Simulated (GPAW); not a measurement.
## A 2-layer slab of Pb(111) in an electric field

The cell holds 2 atoms: 2 Pb. Its edges and angles: a = 3.500 Å, b = 3.500 Å, c = 20.858 Å, α = 90.0°, β = 90.0°, γ = 60.0°. Vacuum lies along c.

```xyz
2
Lattice="3.5002 0.0000 0.0000 1.7501 3.0312 0.0000 0.0000 0.0000 20.8579" Properties=species:S:1:pos:R:3
Pb    3.5002    2.0208    9.0000
Pb    0.0000    0.0000   11.6531
```

```yaml
method: GPAW, PAW setups; slab in vacuum (and 1 further level or step)
program: GPAW 26.7.0
settings_of_one_run: mode pw, cutoff 400 eV, PBE, k mesh (10, 10), fermi-dirac smearing, smearing width 0.1 eV, nbands 140, dipole on, probe 6.8 Å
cost: 10 runs, 30 min in all on 1 thread of Arm Neoverse N1, shared host (the runs of this entry)
notes: The slab is only 2.7 Å thick between its outer nuclei, so the values belong to this film more than to the surface of the bulk metal. The in-plane lattice was kept as typed, which isn’t the functional’s own and leaves some strain; spin-orbit coupling and temperature are left out.
work_function_both_faces: 3.69 eV
dipole_along_the_normal: 1.0e-4 e Å, near the numerical noise
induced_dipole_per_field: 0.356 e Å per V/Å
out_of_plane_polarisability_per_area_alpha_eps_0_a: 6.07 Å
```

The field induces 0.356 e Å per V/Å, a polarisable thickness α/(ε0 A) of 6.07 Å beside 2.65 Å between the outermost nuclei. A perfect conductor would give the distance between its two image planes; a dielectric of thickness t gives t(1 - 1/ε). The induced dipole is linear in the field over this range.

[Logs are printed without paths, hosts, clocks, repeated set-up lines and the standing remarks that a program may print on its own settings, such as how far it seeks lower states.]

[Hosts, paths, dates, database ids (printed as entryN), source tags and the programs' standing remarks are cut or masked in the printed files.]
